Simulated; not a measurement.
**The substitutional impurity Si_Ga in GaN (F-43m) at charge 0**

How does the lattice of GaN (F-43m) respond to Si_Ga at charge 0, and which states lie at the filling edge? The model is a cell of 54 host atoms with 1 Ga taken out and 1 Si put in.

Calculated with an electronic-structure code; plane-wave PAW DFT, r2SCAN; relaxation and single points of a defect supercell.

**1. The starting structure**

The cell holds 54 atoms: 26 Ga, 27 N and 1 Si. Its edges and angles: a = 9.542 Å, b = 9.542 Å, c = 9.542 Å, α = 60.0°, β = 60.0°, γ = 60.0°. It derives from GaN (space group F-43m). Nearest the centre at fractional (0.333, 0.667, 0.667): Si35 at 0.00 Å, N30 at 1.95 Å, N18 at 1.95 Å, N34 at 1.95 Å, N36 at 1.95 Å, Ga33 at 3.18 Å, Ga51 at 3.18 Å, Ga29 at 3.18 Å.

Coordinates:

```xyz
54
Lattice="0.0000 6.7473 6.7473 6.7473 0.0000 6.7473 6.7473 6.7473 0.0000" Properties=species:S:1:pos:R:3 pbc="T T T"
Ga    0.0000    0.0000    0.0000
N     1.1245    1.1245    1.1245
Ga    2.2491    2.2491    0.0000
N     3.3736    3.3736    1.1245
Ga    4.4982    4.4982    0.0000
N     5.6227    5.6227    1.1245
Ga    2.2491    0.0000    2.2491
N     3.3736    1.1245    3.3736
Ga    4.4982    2.2491    2.2491
N     5.6227    3.3736    3.3736
Ga    6.7473    4.4982    2.2491
N     7.8718    5.6227    3.3736
Ga    4.4982    0.0000    4.4982
N     5.6227    1.1245    5.6227
Ga    6.7473    2.2491    4.4982
N     7.8718    3.3736    5.6227
Ga    8.9964    4.4982    4.4982
N    10.1209    5.6227    5.6227
Ga    0.0000    2.2491    2.2491
N     1.1245    3.3736    3.3736
Ga    2.2491    4.4982    2.2491
N     3.3736    5.6227    3.3736
Ga    4.4982    6.7473    2.2491
N     5.6227    7.8718    3.3736
Ga    2.2491    2.2491    4.4982
N     3.3736    3.3736    5.6227
Ga    4.4982    4.4982    4.4982
N     5.6227    5.6227    5.6227
Ga    6.7473    6.7473    4.4982
N     7.8718    7.8718    5.6227
Ga    4.4982    2.2491    6.7473
N     5.6227    3.3736    7.8718
Ga    6.7473    4.4982    6.7473
N     7.8718    5.6227    7.8718
Si    8.9964    6.7473    6.7473
N    10.1209    7.8718    7.8718
Ga    0.0000    4.4982    4.4982
N     1.1245    5.6227    5.6227
Ga    2.2491    6.7473    4.4982
N     3.3736    7.8718    5.6227
Ga    4.4982    8.9964    4.4982
N     5.6227   10.1209    5.6227
Ga    2.2491    4.4982    6.7473
N     3.3736    5.6227    7.8718
Ga    4.4982    6.7473    6.7473
N     5.6227    7.8718    7.8718
Ga    6.7473    8.9964    6.7473
N     7.8718   10.1209    7.8718
Ga    4.4982    4.4982    8.9964
N     5.6227    5.6227   10.1209
Ga    6.7473    6.7473    8.9964
N     7.8718    7.8718   10.1209
Ga    8.9964    8.9964    8.9964
N    10.1209   10.1209   10.1209
```

Known beforehand: the electronic dielectric constant, 6.00, and the static one, 10.56, computed on the host (DFPT, PBEsol, on the r2SCAN cell), and a cell off the functional's own equilibrium shifts the ionic part.

The cell's shortest repeat is 9.5 Å.

Spin is on, and the cell's moment is fixed at 1 μB.

**2. Relaxing the atoms, r2SCAN**

Each atom starts 0.05 Å or so off its site in a random direction: a symmetric start keeps its symmetry, and would miss off-centre moves and Jahn–Teller distortions. Forces are taken on a 2×2×2 shifted mesh. The electron count is odd, so at least one spin is unpaired; this run locks the moment at 1 μB.

q0_M1.relax/input.yaml

```yaml
crystal:
  lattice:
    - [0.0, 6.74729083, 6.74729083]
    - [6.74729083, 0.0, 6.74729083]
    - [6.74729083, 6.74729083, 0.0]
  atoms:
    - { symbol: Ga, position: [0.0, 0.0, 0.0] }
    - { symbol: "N", position: [0.08333333, 0.08333333, 0.08333333] }
    - { symbol: Ga, position: [0.0, 0.0, 0.33333333] }
    - { symbol: "N", position: [0.08333333, 0.08333333, 0.41666667] }
    - { symbol: Ga, position: [0.0, 0.0, 0.66666667] }
    - { symbol: "N", position: [0.08333333, 0.08333333, 0.75] }
    - { symbol: Ga, position: [0.0, 0.33333333, 0.0] }
    - { symbol: "N", position: [0.08333333, 0.41666667, 0.08333333] }
    - { symbol: Ga, position: [0.0, 0.33333333, 0.33333333] }
    - { symbol: "N", position: [0.08333333, 0.41666667, 0.41666667] }
    - { symbol: Ga, position: [0.0, 0.33333333, 0.66666667] }
    - { symbol: "N", position: [0.08333333, 0.41666667, 0.75] }
    - { symbol: Ga, position: [0.0, 0.66666667, 0.0] }
    - { symbol: "N", position: [0.08333333, 0.75, 0.08333333] }
    - { symbol: Ga, position: [0.0, 0.66666667, 0.33333333] }
    - { symbol: "N", position: [0.08333333, 0.75, 0.41666667] }
    - { symbol: Ga, position: [0.0, 0.66666667, 0.66666667] }
    - { symbol: "N", position: [0.08333333, 0.75, 0.75] }
    - { symbol: Ga, position: [0.33333333, 0.0, 0.0] }
    - { symbol: "N", position: [0.41666667, 0.08333333, 0.08333333] }
    - { symbol: Ga, position: [0.33333333, 0.0, 0.33333333] }
    - { symbol: "N", position: [0.41666667, 0.08333333, 0.41666667] }
    - { symbol: Ga, position: [0.33333333, 0.0, 0.66666667] }
    - { symbol: "N", position: [0.41666667, 0.08333333, 0.75] }
    - { symbol: Ga, position: [0.33333333, 0.33333333, 0.0] }
    - { symbol: "N", position: [0.41666667, 0.41666667, 0.08333333] }
    - { symbol: Ga, position: [0.33333333, 0.33333333, 0.33333333] }
    - { symbol: "N", position: [0.41666667, 0.41666667, 0.41666667] }
    - { symbol: Ga, position: [0.33333333, 0.33333333, 0.66666667] }
    - { symbol: "N", position: [0.41666667, 0.41666667, 0.75] }
    - { symbol: Ga, position: [0.33333333, 0.66666667, 0.0] }
    - { symbol: "N", position: [0.41666667, 0.75, 0.08333333] }
    - { symbol: Ga, position: [0.33333333, 0.66666667, 0.33333333] }
    - { symbol: "N", position: [0.41666667, 0.75, 0.41666667] }
    - { symbol: Si, position: [0.33333333, 0.66666667, 0.66666667] }
    - { symbol: "N", position: [0.41666667, 0.75, 0.75] }
    - { symbol: Ga, position: [0.66666667, 0.0, 0.0] }
    - { symbol: "N", position: [0.75, 0.08333333, 0.08333333] }
    - { symbol: Ga, position: [0.66666667, 0.0, 0.33333333] }
    - { symbol: "N", position: [0.75, 0.08333333, 0.41666667] }
    - { symbol: Ga, position: [0.66666667, 0.0, 0.66666667] }
    - { symbol: "N", position: [0.75, 0.08333333, 0.75] }
    - { symbol: Ga, position: [0.66666667, 0.33333333, 0.0] }
    - { symbol: "N", position: [0.75, 0.41666667, 0.08333333] }
    - { symbol: Ga, position: [0.66666667, 0.33333333, 0.33333333] }
    - { symbol: "N", position: [0.75, 0.41666667, 0.41666667] }
    - { symbol: Ga, position: [0.66666667, 0.33333333, 0.66666667] }
    - { symbol: "N", position: [0.75, 0.41666667, 0.75] }
    - { symbol: Ga, position: [0.66666667, 0.66666667, 0.0] }
    - { symbol: "N", position: [0.75, 0.75, 0.08333333] }
    - { symbol: Ga, position: [0.66666667, 0.66666667, 0.33333333] }
    - { symbol: "N", position: [0.75, 0.75, 0.41666667] }
    - { symbol: Ga, position: [0.66666667, 0.66666667, 0.66666667] }
    - { symbol: "N", position: [0.75, 0.75, 0.75] }
  host:
    repeats: [3, 3, 3]
    atoms:
      - { symbol: Ga, position: [0.0, 0.0, 0.0] }
      - { symbol: "N", position: [0.25, 0.25, 0.25] }
basis:
  ecutwfc: 500
  xc_grid: 2
hamiltonian:
  xc: r2scan
  pseudopotentials: { kind: paw, paw: { folder: soft_1 } }
kpoints:
  mp_grid: { grid: [2, 2, 2], shift: [0.5, 0.5, 0.5] }
magnetization:
  spin_polarized: true
  initial_magnetization: 1
  spin_locking: { lock_magnetization: hard }
scf:
  occupations: { method: fixed }
  max_iter: 60
output:
  forces: true
  charged_corrections:
    epsilon: 6.0
    static_epsilon: 10.56
    defect_position: [0.333333, 0.666667, 0.666667]
relax:
  f_tol: 0.02
  max_steps: 80
  random_displacement: { amplitude: 0.05, seed: 5162 }
checkpoint:
  write: "../q0_M1.relax.run"
  compress: false
  write_wavefunctions: true
  write_every: 100000
```

Started as:

```console
$ dft run input.yaml --threads 4 --pin off --max-ram 15073MiB --backend cpu --events-out ev --progress --plain --runs-dir out
```

Numbers of over 12 decimals in the logs are rounded to 6 here.

The program printed:

```text
[... repeated set-up lines and file paths are left out, and long positions are rounded to six places ...]
Warning: This run holds its total moment fixed (magnetization.spin_locking.lock_magnetization: hard) and mixes its density by anderson or broyden (scf.mixing.algorithm, typed or taken by auto). [...]
Engine: dft, aarch64-unknown-linux-gnu
Pseudopotentials: kind: paw
Pseudopotential: Ga, paw, valence charge 13, recommended cutoff 500 eV (meta_gga), soft_1/Ga.paw
Pseudopotential: N, paw, valence charge 5, recommended cutoff 500 eV (meta_gga), soft_1/N.paw
Pseudopotential: Si, paw, valence charge 4, recommended cutoff 500 eV (meta_gga), soft_1/Si.paw
Functional definition: r2SCAN
  parameter k0 = 0.174
  parameter k1 = 0.065
  parameter a1 = 4.9479
  exchange = r2scan_x(k0 = k0, k1 = k1, a1 = a1)
  correlation = r2scan_c
Crystal: 54 atoms, lattice volume = 614.353 Å³
Basis set: ecut = 500 eV, 15593 PW (Γ), exchange–correlation on 144×144×144 points (8 copies of the dense FFT grid, shifted against one another)
Bands: 293, of which v1, the nominal top of the filled ones, is band 239 counted from 1 (238 counted from 0)
Symmetry: 1 space group operations
k-points: 4 of 8 (time reversal used)
Non-local potential: Ga, projectors of the file, l = 0: 2, l = 1: 2, l = 2: 3, l = 3: 1
Non-local potential: N, projectors of the file, l = 0: 2, l = 1: 2, l = 2: 1
Non-local potential: Si, projectors of the file, l = 0: 2, l = 1: 2, l = 2: 1
PAW form: soft (Blöchl's): semilocal exchange-correlation on the pseudo side does not see the compensation charge
PAW frozen core: Ga, regenerated for the run's functional (the file was generated under x = pbe(κ = 0.804, μ = 0.219515), c = pbe(β = 0.066725))
PAW frozen core: N, regenerated for the run's functional (the file was generated under x = pbe(κ = 0.804, μ = 0.219515), c = pbe(β = 0.066725))
PAW frozen core: Si, regenerated for the run's functional (the file was generated under x = pbe(κ = 0.804, μ = 0.219515), c = pbe(β = 0.066725))
PAW one-centre angular grid: Ga, 590 points (default); XC on 160 Gauss nodes
PAW one-centre angular grid: N, 302 points (default); XC on 160 Gauss nodes
PAW one-centre angular grid: Si, 302 points (default); XC on 160 Gauss nodes
Initial density: superposition of atomic densities (chi_scale 0.1, normalization cell, long waves kept (reshape's long-wave potential 0.11 eV rms))
Starting moments: Σ|m| = 1 μB on 54 of 54 sites
Initial wavefunctions: pseudopotential atomic-orbital guess
Functional: x = r2scan, c = r2scan; τ floored in thin density (d = 2e-4 eV/Å³)
SCF iter   1: F=—  HF=-109622.269748 eV  |F-HF|=—  |Δ(HF+E_count)|=         —  Δρ=5.91e-2 (↑5.69e-2 ↓5.91e-2)  dr2=7.09e1  dr2_τ=1.95e0  dr2_m=2.48e-2  M=1.000 μB ∫|m|=1.036 μB  β_m=1.20  ethr=3.10e-3  ⟨swp⟩=4.0  Hψ=6308  notcnv=0  defer=392
preconditioner: auto → Resta (q_TF=auto, 2.616 Å⁻¹)  ε∞=4.4  [insulator: Δε(μ)=0.592 eV  Ē_g=17.829 eV  n_scr=168 (ndim 8)  ℏωp=32.7 eV  f_vac=0.000  ε∞_Penn≈4.4]
spin=Collinear: Resta preconditioning applied to the charge; magnetization (m = ρ↑ − ρ↓) channel mixes plain (no charge-response kernel on spin).
SCF iter   2: F=—  HF=-109610.392681 eV  |F-HF|=—  |Δ(HF+E_count)|=    1.19e1  Δρ=3.69e-2 (↑3.69e-2 ↓3.63e-2)  dr2=2.52e1  dr2_τ=1.01e-1  dr2_m=1.05e-3  M=1.000 μB ∫|m|=1.070 μB  β_m=1.20  ethr=3.10e-3  ⟨swp⟩=2.0  Hψ=4423  notcnv=0  defer=402  κ⁻¹=1.0e0(r=1)
SCF iter   3: F=—  HF=-109608.043116 eV  |F-HF|=—  |Δ(HF+E_count)|=    2.35e0  Δρ=1.70e-2 (↑1.65e-2 ↓1.70e-2)  dr2=3.82e0  dr2_τ=2.30e-2  dr2_m=1.76e-3  M=1.000 μB ∫|m|=1.083 μB  β_m=1.20  ethr=3.10e-3  ⟨swp⟩=2.9  Hψ=3894  notcnv=0  defer=413  κ⁻¹=7.4e-2(r=2)
SCF iter   4: F=—  HF=-109607.993433 eV  |F-HF|=—  |Δ(HF+E_count)|=   4.97e-2  Δρ=9.63e-3 (↑9.63e-3 ↓9.36e-3)  dr2=1.22e0  dr2_τ=1.17e-2  dr2_m=4.15e-4  M=1.000 μB ∫|m|=1.076 μB  β_m=1.20  ethr=8.01e-4  ⟨swp⟩=2.1  Hψ=2581  notcnv=0  defer=414  κ⁻¹=9.5e-3(r=3)
SCF iter   5: F=—  HF=-109607.922359 eV  |F-HF|=—  |Δ(HF+E_count)|=   7.11e-2  Δρ=2.22e-3 (↑2.22e-3 ↓1.79e-3)  dr2=7.17e-2  dr2_τ=3.95e-4  dr2_m=9.91e-4  M=1.000 μB ∫|m|=1.073 μB  β_m=1.20  ethr=2.55e-4  ⟨swp⟩=2.2  Hψ=2716  notcnv=0  defer=418  κ⁻¹=3.6e-4(r=4)
SCF iter   6: F=—  HF=-109607.947586 eV  |F-HF|=—  |Δ(HF+E_count)|=   2.52e-2  Δρ=1.82e-3 (↑1.53e-3 ↓1.82e-3)  dr2=2.95e-2  dr2_τ=1.97e-4  dr2_m=2.20e-4  M=1.000 μB ∫|m|=1.079 μB  β_m=1.20  ethr=1.50e-5  ⟨swp⟩=3.0  Hψ=3880  notcnv=0  defer=420  κ⁻¹=2.6e-4(r=5)
SCF iter   7: F=—  HF=-109607.968441 eV  |F-HF|=—  |Δ(HF+E_count)|=   2.09e-2  Δρ=7.47e-4 (↑7.47e-4 ↓6.48e-4)  dr2=5.31e-3  dr2_τ=2.99e-5  dr2_m=7.56e-5  M=1.000 μB ∫|m|=1.078 μB  β_m=1.20  ethr=6.19e-6  ⟨swp⟩=2.5  Hψ=3880  notcnv=0  defer=420  κ⁻¹=5.4e-5(r=6)
SCF iter   8: F=—  HF=-109607.969961 eV  |F-HF|=—  |Δ(HF+E_count)|=   1.52e-3  Δρ=1.88e-4 (↑1.88e-4 ↓1.69e-4)  dr2=8.58e-4  dr2_τ=7.88e-6  dr2_m=6.24e-6  M=1.000 μB ∫|m|=1.076 μB  β_m=1.20  ethr=1.11e-6  ⟨swp⟩=2.0  Hψ=4268  notcnv=0  defer=420  κ⁻¹=1.6e-5(r=7)
SCF iter   9: F=—  HF=-109607.970001 eV  |F-HF|=—  |Δ(HF+E_count)|=   3.99e-5  Δρ=8.82e-5 (↑8.02e-5 ↓8.82e-5)  dr2=7.80e-5  dr2_τ=1.12e-6  dr2_m=4.00e-6  M=1.000 μB ∫|m|=1.076 μB  β_m=1.20  ethr=1.80e-7  ⟨swp⟩=2.1  Hψ=3861  notcnv=0  defer=420  κ⁻¹=2.1e-6(r=8)
[...]
relax step   2: F+E_penalty+E_count = -109609.53803161 eV  Δ(F+E_penalty+E_count) = -1.568e0 eV  max|allowed force component| = 1.692e0 eV/Å  Δτ_max = 0.0922 Å  (8 SCF iters, dr2 threshold 1.00e-4 eV, accepted)
relax step   3: F+E_penalty+E_count = -109610.29967815 eV  Δ(F+E_penalty+E_count) = -7.616e-1 eV  max|allowed force component| = 5.077e-1 eV/Å  Δτ_max = 0.0803 Å  (7 SCF iters, dr2 threshold 1.00e-4 eV, accepted)
relax step   4: F+E_penalty+E_count = -109610.36569680 eV  Δ(F+E_penalty+E_count) = -6.602e-2 eV  max|allowed force component| = 2.670e-2 eV/Å  Δτ_max = 0.0372 Å  (7 SCF iters, dr2 threshold 2.32e-5 eV, accepted)
relax step   5: F+E_penalty+E_count = -109610.36569719 eV  Δ(F+E_penalty+E_count) = -3.926e-7 eV  max|allowed force component| = 2.671e-2 eV/Å  Δτ_max = 0.0000 Å  (4 SCF iters, accepted)
[...]
relax step   6: F+E_penalty+E_count = -109610.36583726 eV  Δ(F+E_penalty+E_count) = -1.401e-4 eV  max|allowed force component| = 3.439e-3 eV/Å  Δτ_max = 0.0016 Å  (7 SCF iters, accepted)
NSCF: frozen V_eff on 4 k-points
the band table was solved once a step of the walk had ended and its energy, with any forces and stress, was formed, with the checks that follow a solve (9304 applications of the Hamiltonian). They found nothing against the state; [...]
iter 1 solved again at ethr=1.00e-12 eV; its pass at ethr=3.10e-3 eV (dr2=4.74e-9 eV) is discarded
SCF iter   1: F=—  HF=-109610.365837 eV  |F-HF|=—  |Δ(HF+E_count)|=         —  Δρ=5.35e-7 (↑5.35e-7 ↓4.47e-7)  dr2=4.73e-9  dr2_τ=2.16e-11  dr2_m=1.27e-10  M=1.000 μB ∫|m|=1.087 μB  β_m=1.20  ethr=1.00e-12  ⟨swp⟩=2.0  Hψ=8400  notcnv=0
SCF iter   2: F=-109610.365837 eV  HF=-109610.365837 eV  |F-HF|=1.64e-9  |Δ(HF+E_count)|=   1.56e-9  Δρ=3.53e-7 (↑3.42e-7 ↓3.53e-7)  dr2=2.67e-9  dr2_τ=1.14e-11  dr2_m=5.28e-12  M=1.000 μB ∫|m|=1.087 μB  ethr=1.00e-12  ⟨swp⟩=2.0  Hψ=4284  notcnv=0
SCF 7 converged in 2 iterations: F = -109610.365837 eV  dr2 = 2.67e-9
NSCF: frozen V_eff on 4 k-points
the band table was solved once a step of the walk had ended and its energy, with any forces and stress, was formed, with the checks that follow a solve (7126 applications of the Hamiltonian). They found nothing against the state; [...]
SCF converged after 2 iterations
Stability not checked: this state was not tested for a lower state beside it, because the mixer in use, unlike msr1, does not test its closes by its own steps (another_mixer; see scf.mixing.algorithm and scf.lower_state_search)
Magnetization: 1.0000 μB (239.0000 up, 238.0000 down)
Absolute magnetization: 1.0411 μB (∫|ρ↑−ρ↓|, with the PAW one-centre terms)
Spin contamination: 0.0003 ħ² per cell (⟨S²⟩ above its minimum at these occupations)
Per-site moments (μB) at R_I (Å): [(0.0017566, 0.801754), (0.016823, 0.801500), (0.00170427, 0.801797), [... 51 left out ...]
Free energy (F): -109610.365837 eV
Harris-Foulkes:  -109610.365837 eV  (|F-HF|=1.64e-9)
Internal energy: -109610.365837 eV  (E = F + TS)
E sigma→0 (E₀):  -109610.365837 eV
Fermi energy:    12.637835 (↑ 13.103197, ↓ 9.287094) eV
--- Per-component energies (eV) ---
  E_band       = -400.753441
  E_kinetic    = 6426.976384
  E_local      = -37525.914537  (includes V_loc(G=0)·N_el)
  E_nonlocal   = -1326.639702
  E_hartree    = 23682.447077
  E_xc         = -3125.837400
  E_vxc        = -3778.404977  (∫ρ·V_xc dr)
  E_paw        = -56319.143312  (= ΣΔE_a)
  E_vpaw       = -11767.690072  (= ΣTr[D̂ρ^β])
  E_aug_tail   = 0.000496  (compensation charges beyond the density's cutoff)
  E_vtau       = 206.025878  (kinetic-family band-sum trace: ∫τ·v_τ [+ j·A + Jᵃ·Aᵃ] dr)
  E_ewald      = -41404.400461
  E_core_change = -17.854382  (= ΣΔE_core)
  E_smearing   = -0.000000  (= −TS)
  E_closure    = -0.000000  (closes the sum)
  Σ components = -109610.365837   (vs F -109610.365837, Δ=0.00e0)
--- Forces (eV/Å), atoms counted from 1 ---
  atom   1  Ga    -0.00160087    -0.00004969     0.00013832
  atom   2  N     -0.00121081     0.00034241     0.00064699
  [... 14 atoms left out ...]
  atom  17  Ga     0.00081729     0.00195838     0.00184814
  atom  18  N      0.00131549    -0.00241992    -0.00123506
  [... 6 atoms left out ...]
  atom  25  Ga    -0.00213434    -0.00267603     0.00282752
  [... 3 atoms left out ...]
  atom  29  Ga     0.00186462     0.00140161     0.00209880
  atom  30  N     -0.00279253     0.00182567    -0.00349384
  [... 2 atoms left out ...]
  atom  33  Ga     0.00165147     0.00175287     0.00137073
  atom  34  N     -0.00171576    -0.00289706     0.00201912
  atom  35  Si     0.00001065     0.00151365     0.00063993
  atom  36  N      0.00274238     0.00190416     0.00162987
  [... 10 atoms left out ...]
  atom  47  Ga     0.00279085    -0.00252589    -0.00151127
  [... 7 atoms left out ...]
  max |Σ_I F_I| component: 3.01e-3 eV/Å
--- Band table (eV; the first three rows and the last of 8) ---
  k-point 0 ↑: bands = ["-7.6033", "-7.0470", "-6.7601", "-6.6256", [... 285 left out ...] "18.8252", "18.9560", "19.7678", "19.8046"]
  k-point 1 ↑: bands = ["-7.5319", "-7.0301", "-6.8693", "-6.7427", [... 285 left out ...] "18.5261", "18.9761", "19.1285", "19.5041"]
  [... further k-points left out ...]
--- Relaxed structure (6 steps of the walk, 6 accepted, 0 SCFs on fresh bases) ---
  F+E_penalty+E_count = -109610.36583726 eV   max|allowed force component| = 3.439e-3 eV/Å
  atoms:
    - { symbol: Ga, position: [-0.000249, 0.000626, 0.000510] }
    - { symbol: N, position: [0.083287, 0.083625, 0.083512] }
    [... 14 atoms left out ...]
    - { symbol: Ga, position: [0.001782, 0.665676, 0.665555] }
    - { symbol: N, position: [0.104224, 0.743293, 0.743184] }
    [... 6 atoms left out ...]
    - { symbol: Ga, position: [0.332313, 0.335163, 0.000817] }
    [... 3 atoms left out ...]
    - { symbol: Ga, position: [0.332316, 0.335140, 0.665556] }
    - { symbol: N, position: [0.409943, 0.437590, 0.743177] }
    [... 2 atoms left out ...]
    - { symbol: Ga, position: [0.332316, 0.665674, 0.335024] }
    - { symbol: N, position: [0.409944, 0.743289, 0.437468] }
    - { symbol: Si, position: [0.333482, 0.666844, 0.666724] }
    - { symbol: N, position: [0.409946, 0.743294, 0.743176] }
    [... 10 atoms left out ...]
    - { symbol: Ga, position: [0.667580, 0.335158, 0.665551] }
    [... 7 atoms left out ...]
```

Run time: 13 min. Hardware: 4 threads of Arm Neoverse V1, shared host; peak memory 6 GiB; 50 min of CPU time.

Step by step:

```csv
step,energy less that of the first step (eV),largest force component (eV/Å)
1,0.0000,2.4773
2,-1.5677,1.6922
3,-2.3294,0.5077
4,-2.3954,0.0267
5,-2.3954,0.0267
6,-2.3956,0.0034
```

The atoms that moved most (Å, from the sites as typed, ahead of the random displacement, the mean shift of all atoms taken out):

```csv
atom,dx,dy,dz,length
N30,0.093,-0.093,0.093,0.161
N34,0.093,0.093,-0.093,0.161
N18,-0.093,0.093,0.093,0.161
N36,-0.093,-0.093,-0.093,0.161
Ga53,-0.016,-0.003,-0.003,0.017
Ga31,-0.003,-0.003,-0.016,0.017
Ga23,-0.003,-0.016,-0.003,0.017
Ga25,0.016,-0.003,0.003,0.017
```

The largest force component ends at 0.0034 eV/Å, within the tolerance of 0.02 eV/Å. The energy fell by 2.40 eV, counted from the randomly displaced start.

Neighbours of Si35 at the end:

```csv
atom,distance (Å)
N30,1.786
N34,1.786
N18,1.786
N36,1.787
Ga33,3.176
Ga17,3.176
Ga29,3.176
Ga21,3.176
Ga5,3.176
Ga13,3.176
Ga25,3.176
Ga51,3.177
Ga47,3.177
Ga23,3.177
Ga31,3.177
Ga53,3.177
```

[end of part 1 of 2]

[Logs are printed without paths, hosts, clocks, repeated set-up lines and the standing remarks that a program may print on its own settings, such as how far it seeks lower states.]

[Hosts, paths, dates, database ids (printed as entryN), source tags and the programs' standing remarks are cut or masked in the printed files.]

[A defect's name tells the site on which it was built; relaxed atoms can leave that site.]

[For some hosts the program warned that the k-mesh of the response run may be too coarse for force constants and the static dielectric constant; such warnings are not shown here.]
